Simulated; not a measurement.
Entries from a set of simulations; values are calculated unless marked as measured.

## H-GeGe-H chair bilayer (AA) in a perpendicular field

The cell holds 8 atoms: 4 H and 4 Ge. Cell: a = 4.046 Å, b = 4.046 Å, c = 26.695 Å, α = 90.0°, β = 90.0°, γ = 120.0°. Regions: layer 1: H-GeGe-H chair, 4 atoms (2 H and 2 Ge); layer 2: H-GeGe-H chair, 4 atoms (2 H and 2 Ge). Vacuum lies along c.

```
method                                     : plane-wave DFT, PBE-D3(BJ), built-in PAW (and 3 further levels or steps)
program                                    : unnamed code
settings of one run                        : cutoff 420 eV, 12×12×1 k-mesh, smearing width 0.02585 eV, 2 layers, stack H-GeGe-H chair bilayer (AA), PAW set soft 2
cost                                       : 11 runs, 11 min in all on 4 threads of Arm Neoverse V1, shared host (the runs of this entry)
notes                                      : The program’s warnings: xc potential rough in thin density. Semilocal functionals give gaps that are too small, and excitons are not included. The field series itself is without spin-orbit coupling.
gap without field                          : 0.978 eV
ionisation energy, upper face              : 4.89 eV
electron affinity, upper face              : 3.92 eV
equivalent conductor thickness, atoms held : 7.47 Å
```

The induced dipole equals that of a perfect conductor 7.47 Å thick, while the outer atoms lie 8.69 Å apart; an out-of-plane ε follows only once a thickness t is chosen, by 1 − 1/ε = 7.47 Å / t. The gap goes from 0.98 eV to 0.73 eV at 0.3 V/Å.

[Logs are printed without paths, hosts, clocks, repeated set-up lines and the standing remarks that a program may print on its own settings, such as how far it seeks lower states.]

[Hosts, paths, dates, database ids (printed as entryN), source tags and the programs' standing remarks are cut or masked in the printed files.]

[Maps of the electrostatic potential energy from the program leave out the sawtooth potential of an applied field or a dipole correction, so their vacuum need not be flat; planar profiles and work functions include it.]
